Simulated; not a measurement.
**Simulated STM of Mo2CO2 MXene, 2 layers, AA**

What would an STM show on Mo2CO2 MXene, 2 layers, AA at several biases?

Method: plane-wave DFT, LDA, built-in PAW, in the first sound run; inputs show where later runs differ.

### Step 1. The starting structure

The cell holds 10 atoms: 4 O, 4 Mo and 2 C. Its edges and angles: a = 3.025 Å, b = 3.025 Å, c = 54.838 Å, α = 90.0°, β = 90.0°, γ = 120.0°. Vacuum lies along c.

### Step 2. Relaxation

The starting cell is a guess, so the in-plane lattice and the atoms are relaxed first, with the slab cut off from its images along the normal.

File input.yaml:

```yaml
crystal:
  lattice:
    - [3.024736, 0.0, 0.0]
    - [-1.512368, 2.6194982157, 0.0]
    - [0.0, 0.0, 54.8380786347]
  atoms:
    - { symbol: O, position: [0.3333333333, 0.6666666667, 0.3911515599] }
    - { symbol: Mo, position: [0.6666666667, 0.3333333333, 0.4105913259] }
    - { symbol: C, position: [0.0, 0.0, 0.4323550395] }
    - { symbol: Mo, position: [0.3333333333, 0.6666666667, 0.4541187532] }
    - { symbol: O, position: [0.6666666667, 0.3333333333, 0.4735585192] }
    - { symbol: O, position: [0.3333333333, 0.6666666667, 0.5264414808] }
    - { symbol: Mo, position: [0.6666666667, 0.3333333333, 0.5458812468] }
    - { symbol: C, position: [0.0, 0.0, 0.5676449605] }
    - { symbol: Mo, position: [0.3333333333, 0.6666666667, 0.5894086741] }
    - { symbol: O, position: [0.6666666667, 0.3333333333, 0.6088484401] }
  periodic: [true, true, false]
kpoints:
  mp_grid: { grid: [10, 10, 1] }
hamiltonian:
  xc: lda
scf:
  occupations: { method: fermi_dirac, width: 0.05 }
  convergence: { dr2_threshold: 1.0e-09 }
relax:
  f_tol: 0.015
  max_steps: 90
  cell: {}
output:
  write_potential: true
  write_density: true
  volumetric_format: npy
```

The run is started by

```console
$ dft run input.yaml --threads 2 --pin off --max-ram 3072MiB --backend cpu --events-out ev --progress --plain --runs-dir out
```

Numbers of over 12 decimals in the logs are rounded to 6 here.

Log:

```text
Warning: relax.cell: scf.convergence.dr2_threshold = 1e-9 eV is looser than the 2.07779560032e-10 eV advised for a relaxation that steers and ends on the stress (1e-10 eV for each atom of the cell: 10, times the square of relax.cell.stress_2d_tol = 0.05 N/m over 21.9 Å (the atoms' height at the walk's start and 5 Å past either face), 2.279e-2 GPa, over a crystal's default 0.05). What an SCF threshold leaves in a stress goes as its square root, and in the free energy as the threshold itself, and one threshold admits the most on a small cell: [figures from the program's tests cut] Set scf.convergence.dr2_threshold to 2.07779560032e-10 eV or tighter. [rest of the remark cut]
Engine: dft, aarch64-unknown-linux-gnu
Pseudopotentials: kind: paw
Pseudopotential: O, paw, valence charge 6, recommended cutoff 420 eV (normal), O.paw
Pseudopotential: Mo, paw, valence charge 14, recommended cutoff 420 eV (normal), Mo.paw
Pseudopotential: C, paw, valence charge 4, recommended cutoff 420 eV (normal), C.paw
Functional definition: SPW92
  exchange = slater_x
  correlation = pw_c
Crystal: 10 atoms, lattice volume = 434.498 Å³
Basis set: ecut = 420 eV, 8379 PW (Γ)
Bands: 54, of which v1, the nominal top of the filled ones, is band 44 counted from 1 (43 counted from 0)
Symmetry: 12 space group operations
Space group: P-3m1 (ITA 164), of the structure as read, at distance tolerance 7.6e-5 Å
k-points: 14 of 100
Non-local potential: O, projectors of the file, l = 0: 2, l = 1: 2, l = 2: 1
Non-local potential: Mo, projectors of the file, l = 0: 3, l = 1: 2, l = 2: 2, l = 3: 1
Non-local potential: C, projectors of the file, l = 0: 2, l = 1: 2, l = 2: 1
PAW form: soft (Blöchl's): semilocal exchange-correlation on the pseudo side does not see the compensation charge
PAW frozen core: O, regenerated for the run's functional, and the local potential with it (the file was generated under x = pbe(κ = 0.804, μ = 0.219515), c = pbe(β = 0.066725))
PAW frozen core: Mo, regenerated for the run's functional, and the local potential with it (the file was generated under x = pbe(κ = 0.804, μ = 0.219515), c = pbe(β = 0.066725))
PAW frozen core: C, regenerated for the run's functional, and the local potential with it (the file was generated under x = pbe(κ = 0.804, μ = 0.219515), c = pbe(β = 0.066725))
PAW one-centre angular grid: O, 110 points (default); XC on 64 Gauss nodes
PAW one-centre angular grid: Mo, 590 points (default); XC on 64 Gauss nodes
PAW one-centre angular grid: C, 110 points (default); XC on 64 Gauss nodes
Initial density: superposition of atomic densities (neutral atoms: chi_scale 0, normalization atom), corrected by the library's trained network
Initial wavefunctions: pseudopotential atomic-orbital guess
Functional: x = slater, c = lda
SCF iter   1: F=—  HF=-22077.653410 eV  |F-HF|=—  |Δ(HF+E_count)|=         —  Δρ=5.59e-3  dr2=1.97e-1  ethr=1.77e-3  ⟨swp⟩=12.5  Hψ=5234  notcnv=0
preconditioner: auto → LDOS  [metal: Δε(μ)=0.020 eV  Ē_g=8.738 eV  σ=0.050 eV  W_gap=0.10  n_scr=36 (ndim 8)  ℏωp=13.3 eV  f_vac=0.736  D(μ)=9.17/eV (n_scr^D=34)  β→1.0]
SCF iter   2: F=—  HF=-22077.632782 eV  |F-HF|=—  |Δ(HF+E_count)|=   2.06e-2  Δρ=2.62e-3  dr2=2.25e-2  ethr=2.23e-4  ⟨swp⟩=3.2  Hψ=2010  notcnv=0  defer=7
SCF iter   3: F=—  HF=-22077.630674 eV  |F-HF|=—  |Δ(HF+E_count)|=   2.11e-3  Δρ=1.02e-3  dr2=6.87e-3  ethr=2.56e-5  ⟨swp⟩=3.4  Hψ=1814  notcnv=0  defer=7
SCF iter   4: F=—  HF=-22077.630319 eV  |F-HF|=—  |Δ(HF+E_count)|=   3.54e-4  Δρ=3.68e-4  dr2=1.22e-3  ethr=7.81e-6  ⟨swp⟩=2.7  Hψ=1421  notcnv=0  defer=7
SCF iter   5: F=—  HF=-22077.630188 eV  |F-HF|=—  |Δ(HF+E_count)|=   1.31e-4  Δρ=1.47e-4  dr2=1.93e-4  ethr=1.39e-6  ⟨swp⟩=2.3  Hψ=1213  notcnv=0  defer=7
SCF iter   6: F=—  HF=-22077.630191 eV  |F-HF|=—  |Δ(HF+E_count)|=   2.36e-6  Δρ=4.09e-5  dr2=1.35e-5  ethr=2.20e-7  ⟨swp⟩=3.5  Hψ=1743  notcnv=0  defer=7
SCF iter   7: F=—  HF=-22077.630181 eV  |F-HF|=—  |Δ(HF+E_count)|=   9.71e-6  Δρ=1.46e-5  dr2=1.17e-6  ethr=1.53e-8  ⟨swp⟩=3.4  Hψ=1700  notcnv=0  defer=7
SCF iter   8: F=—  HF=-22077.630120 eV  |F-HF|=—  |Δ(HF+E_count)|=   6.10e-5  Δρ=6.95e-6  dr2=5.81e-7  ethr=1.34e-9  ⟨swp⟩=3.6  Hψ=1829  notcnv=0  defer=7
SCF iter   9: F=—  HF=-22077.630120 eV  |F-HF|=—  |Δ(HF+E_count)|=   9.50e-8  Δρ=1.54e-6  dr2=1.78e-8  ethr=6.60e-10  ⟨swp⟩=2.0  Hψ=1055  notcnv=0  defer=7
SCF iter  10: F=—  HF=-22077.630120 eV  |F-HF|=—  |Δ(HF+E_count)|=   1.76e-8  Δρ=1.27e-6  dr2=5.47e-9  ethr=2.03e-11  ⟨swp⟩=4.4  Hψ=2236  notcnv=0  defer=7
SCF iter  11: F=-22077.630120 eV  HF=-22077.630120 eV  |F-HF|=8.62e-10  |Δ(HF+E_count)|=   1.29e-9  Δρ=2.46e-7  dr2=4.64e-10  ethr=1.14e-12  ⟨swp⟩=11.5  Hψ=7781  notcnv=0
SCF 1 converged in 11 iterations: F = -22077.630120 eV  dr2 = 4.64e-10
  greatest PAW one-centre occupation: 0.999 electrons in one spin orbital (limit 2), on the Mo atom at site 8 (counted from 0), in its partial waves of l = 0
relax step   1: F+E_penalty+E_count = -22077.63012002 eV  Δ(F+E_penalty+E_count) = +0.000e0 eV  max|allowed force component| = 1.352e0 eV/Å  Δτ_max = 0.0000 Å  P = -1.226 N/m  Ω = 434.498 Å³  fix = [c, alpha, beta]  reactions: c +0.000 N/m  (11 SCF iters, accepted)
Crystal: 10 atoms, lattice volume = 440.458 Å³
Basis set: ecut = 420 eV, 8547 PW (Γ)
Initial density: handed on by an earlier stage of this run
Initial wavefunctions: those handed on with the density
iter 1 solved again at ethr=2.36e-3 eV; its pass at ethr=3.10e-3 eV (dr2=2.08e0 eV) is discarded
SCF iter   1: F=—  HF=-22078.149271 eV  |F-HF|=—  |Δ(HF+E_count)|=         —  Δρ=1.61e-2  dr2=2.05e0  ethr=2.36e-3  ⟨swp⟩=1.7  Hψ=5630  notcnv=0
preconditioner: auto → LDOS  [metal: Δε(μ)=0.010 eV  Ē_g=8.818 eV  σ=0.050 eV  W_gap=0.05  n_scr=36 (ndim 8)  ℏωp=13.2 eV  f_vac=0.742  D(μ)=5.50/eV (n_scr^D=26)  β→1.0]
SCF iter   2: F=—  HF=-22077.916523 eV  |F-HF|=—  |Δ(HF+E_count)|=   2.33e-1  Δρ=5.38e-3  dr2=1.37e-1  ethr=2.33e-3  ⟨swp⟩=2.9  Hψ=1515  notcnv=0
SCF iter   3: F=—  HF=-22077.880449 eV  |F-HF|=—  |Δ(HF+E_count)|=   3.61e-2  Δρ=1.88e-3  dr2=1.40e-2  ethr=1.55e-4  ⟨swp⟩=3.9  Hψ=2012  notcnv=0
SCF iter   4: F=—  HF=-22077.876076 eV  |F-HF|=—  |Δ(HF+E_count)|=   4.37e-3  Δρ=3.84e-4  dr2=7.24e-4  ethr=1.60e-5  ⟨swp⟩=3.1  Hψ=1780  notcnv=0
SCF iter   5: F=—  HF=-22077.875995 eV  |F-HF|=—  |Δ(HF+E_count)|=   8.10e-5  Δρ=8.96e-5  dr2=3.29e-5  ethr=8.23e-7  ⟨swp⟩=3.6  Hψ=1827  notcnv=0
SCF iter   6: F=—  HF=-22077.876000 eV  |F-HF|=—  |Δ(HF+E_count)|=   4.94e-6  Δρ=1.51e-5  dr2=8.50e-7  ethr=3.73e-8  ⟨swp⟩=3.3  Hψ=1732  notcnv=0
[...]
relax step   7: F+E_penalty+E_count = -22077.92533375 eV  Δ(F+E_penalty+E_count) = +1.680e-4 eV  max|allowed force component| = 3.716e-3 eV/Å  Δτ_max = 0.0099 Å  P = +0.012 N/m  Ω = 442.276 Å³  energy of the carried Pulay correction = -8.404e-3 eV  fix = [c, alpha, beta]  reactions: c +0.000 N/m  (7 SCF iters, accepted)
relax step   8: F+E_penalty+E_count = -22077.93428207 eV  Δ(F+E_penalty+E_count) = -8.948e-3 eV  max|allowed force component| = 4.031e-3 eV/Å  Δτ_max = 0.0000 Å  P = +0.225 N/m  Ω = 442.276 Å³  fix = [c, alpha, beta]  reactions: c +0.000 N/m  stress off target by 2.25e-1 N/m on what of the cell is left free  SCF on the basis re-selected at this cell (its energy is not comparable with the rows above)  (5 SCF iters)
relax step   9: F+E_penalty+E_count = -22077.93414021 eV  Δ(F+E_penalty+E_count) = +1.419e-4 eV  max|allowed force component| = 2.000e-3 eV/Å  Δτ_max = 0.0020 Å  P = +0.049 N/m  Ω = 442.436 Å³  energy of the carried Pulay correction = -1.724e-4 eV  fix = [c, alpha, beta]  reactions: c +0.000 N/m  (7 SCF iters, accepted)
relax step  10: F+E_penalty+E_count = -22077.93435836 eV  Δ(F+E_penalty+E_count) = -2.181e-4 eV  max|allowed force component| = 1.999e-3 eV/Å  Δτ_max = 0.0000 Å  P = +0.051 N/m  Ω = 442.436 Å³  fix = [c, alpha, beta]  reactions: c +0.000 N/m  stress off target by 5.14e-2 N/m on what of the cell is left free  SCF on the basis re-selected at this cell (its energy is not comparable with the rows above)  (4 SCF iters)
relax step  11: F+E_penalty+E_count = -22077.93431793 eV  Δ(F+E_penalty+E_count) = +4.043e-5 eV  max|allowed force component| = 1.187e-4 eV/Å  Δτ_max = 0.0004 Å  P = +0.001 N/m  Ω = 442.475 Å³  energy of the carried Pulay correction = -4.215e-5 eV  fix = [c, alpha, beta]  reactions: c +0.000 N/m  (6 SCF iters, accepted)
iter 1 solved again at ethr=4.47e-7 eV; its pass at ethr=3.10e-3 eV (dr2=3.93e-4 eV) is discarded
SCF iter   1: F=—  HF=-22077.934426 eV  |F-HF|=—  |Δ(HF+E_count)|=         —  Δρ=1.99e-6  dr2=1.95e-8  ethr=4.47e-7  ⟨swp⟩=6.6  Hψ=9259  notcnv=0
eigensolver tolerance schedule: the retry pair's looser diagonalisation over-reported the residual by 20113.20 of it (diagonalisation noise at an unbounded share of the residual, at the tolerance the schedule requests for it); recorded, not acted on — ethr = c·dr2/N_el stays at c = 1.0e-1
preconditioner: auto → LDOS  [metal: Δε(μ)=0.068 eV  Ē_g=8.715 eV  σ=0.050 eV  W_gap=0.30  n_scr=36 (ndim 8)  ℏωp=13.2 eV  f_vac=0.749  D(μ)=5.81/eV (n_scr^D=26)  β→1.0]
SCF iter   2: F=—  HF=-22077.934346 eV  |F-HF|=—  |Δ(HF+E_count)|=   7.98e-5  Δρ=2.48e-6  dr2=4.54e-8  ethr=2.22e-11  ⟨swp⟩=7.6  Hψ=4024  notcnv=0
SCF iter   3: F=—  HF=-22077.934346 eV  |F-HF|=—  |Δ(HF+E_count)|=   8.51e-9  Δρ=1.17e-6  dr2=5.52e-9  ethr=2.22e-11  ⟨swp⟩=3.6  Hψ=1595  notcnv=0
SCF iter   4: F=—  HF=-22077.934346 eV  |F-HF|=—  |Δ(HF+E_count)|=  6.91e-10  Δρ=7.93e-7  dr2=3.31e-9  ethr=6.27e-12  ⟨swp⟩=1.6  Hψ=920  notcnv=0
SCF iter   5: F=-22077.934346 eV  HF=-22077.934346 eV  |F-HF|=5.31e-10  |Δ(HF+E_count)|=  5.97e-10  Δρ=2.98e-7  dr2=4.09e-10  ethr=1.14e-12  ⟨swp⟩=15.6  Hψ=7820  notcnv=0
SCF 12 converged in 5 iterations: F = -22077.934346 eV  dr2 = 4.09e-10
relax step  12: F+E_penalty+E_count = -22077.93434609 eV  Δ(F+E_penalty+E_count) = -2.816e-5 eV  max|allowed force component| = 1.184e-4 eV/Å  Δτ_max = 0.0000 Å  P = +0.001 N/m  Ω = 442.475 Å³  fix = [c, alpha, beta]  reactions: c +0.000 N/m  stress off target by 1.40e-3 N/m on what of the cell is left free  SCF on the basis re-selected at this cell (its energy is not comparable with the rows above)  (5 SCF iters)
basis re-selected at this cell: Δ(F+E_penalty+E_count) = -2.816e-5 eV, ΔP = +0.000 N/m vs the last step (what re-selecting the basis moved, of the pressure what is left beyond the Pulay correction that the steps carried, after the strain that the cell walked since its last selection, with what the two solves' SCF thresholds leave and, on support functions, any second-order correction that the steps lacked; it is no m [...]
WARN: The output density's exchange-correlation potential varies sharply where the density is thin. Do not read a vacuum level from v_tot or v_xc, or from such a field of the output density. On a cell that repeats whose density bears no net charge and no dipole along the vacuum's axis use v_es (v_loc + v_h of the components); under efield.dipole_correction with no amplitude use v_es + v_field, which holds any externa [...]
SCF converged after 5 iterations
Free energy (F): -22077.934346 eV
Harris-Foulkes:  -22077.934346 eV  (|F-HF|=5.31e-10)
Internal energy: -22077.888749 eV  (E = F + TS)
E sigma→0 (E₀):  -22077.911547 eV
Entropy (-TS):   -0.045597 eV (-4.560 meV/atom)
Fermi energy:    -6.462011 eV
--- Per-component energies (eV) ---
  E_band       = -2346.090507
  E_kinetic    = 2649.109721
  E_local      = -828622.162043  (includes V_loc(G=0)·N_el)
  E_nonlocal   = 841.215157
  E_hartree    = 412471.133579
  E_xc         = -1118.275587
  E_vxc        = -1410.344151  (∫ρ·V_xc dr)
  E_paw        = -13125.493822  (= ΣΔE_a)
  E_vpaw       = -746.182508  (= ΣTr[D̂ρ^β])
  E_aug_tail   = 0.010071  (compensation charges beyond the density's cutoff)
  E_ewald      = 404824.169560
  E_core_change = 2.404616  (= ΣΔE_core)
  E_smearing   = -0.045597  (= −TS)
  E_closure    = -0.000000  (closes the sum)
  Σ components = -22077.934346   (vs F -22077.934346, Δ=0.00e0)
--- Forces (eV/Å), atoms counted from 1 ---
  atom   1  O     -0.00000000     0.00000000    -0.00003984
  atom   2  Mo    -0.00000000     0.00000000    -0.00011844
  atom   3  C      0.00000000    -0.00000000    -0.00002039
  atom   4  Mo     0.00000000    -0.00000000     0.00003306
  atom   5  O      0.00000000    -0.00000000    -0.00003399
  atom   6  O     -0.00000000     0.00000000     0.00003399
  atom   7  Mo    -0.00000000     0.00000000    -0.00003306
  atom   8  C      0.00000000     0.00000000     0.00002039
  atom   9  Mo     0.00000000    -0.00000000     0.00011844
  atom  10  O      0.00000000    -0.00000000     0.00003984
  max |Σ_I F_I| component: 4.16e-17 eV/Å
--- 2D stress c σ (N/m, compression-positive) ---
        0.001402       0.000000       0.000000
        0.000000       0.001402       0.000000
        0.000000       0.000000       0.000000
  P = ½ c Tr σ = 0.0014 N/m
--- Band table (eV; the first three rows and the last of 14) ---
  k-point 0: bands = [... 40 lower, -8.8561, -8.8077, -8.8077, -8.6339, -7.0586, -6.9808, -6.1779, -6.1779, ... 6 higher]
  k-point 1: bands = [... 40 lower, -8.3719, -8.2191, -7.9749, -7.9265, -7.0103, -6.9064, -6.0328, -6.0280, ... 6 higher]
  k-point 2: bands = [... 40 lower, -8.4683, -8.2620, -7.3846, -7.3372, -6.4217, -6.2831, -5.7233, -5.6659, ... 6 higher]
  k-point 13: bands = [... 40 lower, -7.3825, -7.3143, -7.0788, -6.9166, -6.5898, -6.5437, -5.0563, -4.9511, ... 6 higher]
  the weakly bound empty levels are not read free of the cell's end (no_gap_told)
--- Relaxed structure (9 steps of the walk, 9 accepted, 3 SCFs on fresh bases) ---
  F+E_penalty+E_count = -22077.93434609 eV   max|allowed force component| = 1.184e-4 eV/Å   (the final SCF, on the basis selected at the relaxed cell)
  cell:  # Å, volume = 442.4746 Å³
    - [3.052374, 0.0, 0]
    - [-1.526187, 2.643433, 0]
    - [0, 0, 54.8380786347]
  atoms:
    - { symbol: O, position: [0.333333, 0.666667, 0.398935] }
    - { symbol: Mo, position: [0.666667, 0.333333, 0.418743] }
    - { symbol: C, position: [0, 0, 0.438958] }
    - { symbol: Mo, position: [0.333333, 0.666667, 0.459161] }
    - { symbol: O, position: [0.666667, 0.333333, 0.478926] }
    - { symbol: O, position: [0.333333, 0.666667, 0.521074] }
    - { symbol: Mo, position: [0.666667, 0.333333, 0.540839] }
    - { symbol: C, position: [0, 0, 0.561042] }
    - { symbol: Mo, position: [0.333333, 0.666667, 0.581257] }
    - { symbol: O, position: [0.666667, 0.333333, 0.601065] }
```

The job ended after 3.4 min (2 threads of Arm Neoverse V1, shared host; peak memory 0.83 GiB; 6.6 min of CPU time).

This run has no spin polarisation, although Mo can carry a moment.

Step by step:

```
step  energy less that of the first step (eV)  largest force component (eV/Å)  volume (Å³)
   1                                   0.0000                          1.3522       434.50
   2                                  -0.2458                          0.5373       440.46
   3                                  -0.2590                          0.6499       444.99
   4                                  -0.2923                          0.1919       440.93
   5                                  -0.2911                          0.1749       442.62
   6                                  -0.2954                          0.0038       442.09
   7                                  -0.2952                          0.0037       442.28
  8*                                  -0.3042                          0.0040       442.28
   9                                  -0.3040                          0.0020       442.44
 10*                                  -0.3042                          0.0020       442.44
  11                                  -0.3042                          0.0001       442.47
 12*                                  -0.3042                          0.0001       442.47
```

Relaxation steps marked * repeat the geometry before them on a plane-wave basis chosen anew for their cell, so energy and pressure can jump there.

Forces are held to the 12 operations that the run works with; a distortion that breaks them can't arise in this run.

```
cell as run  before  after  change
      a (Å)   3.025  3.052  +0.9 %
      b (Å)   3.025  3.052  +0.9 %
```

The atoms that moved most (Å, along periodic axes as changes of fractional coordinates times the final cell, across vacuum about the mean position):

```csv
atom,dx,dy,dz,length
Mo2,0.000,0.000,0.447,0.447
Mo9,0.000,0.000,-0.447,0.447
O10,0.000,0.000,-0.427,0.427
O1,0.000,0.000,0.427,0.427
C8,0.000,0.000,-0.362,0.362
C3,0.000,0.000,0.362,0.362
O6,0.000,0.000,-0.294,0.294
O5,0.000,0.000,0.294,0.294
```

Numbers from this step:

- energy at zero smearing: -22077.9115 eV

The lattice constant a goes from 3.025 to 3.052 Å.

(Continued in part 2 of 3.)

[Logs are printed without paths, hosts, clocks, repeated set-up lines and the standing remarks that a program may print on its own settings, such as how far it seeks lower states.]

[Hosts, paths, dates, database ids (printed as entryN), source tags and the programs' standing remarks are cut or masked in the printed files.]
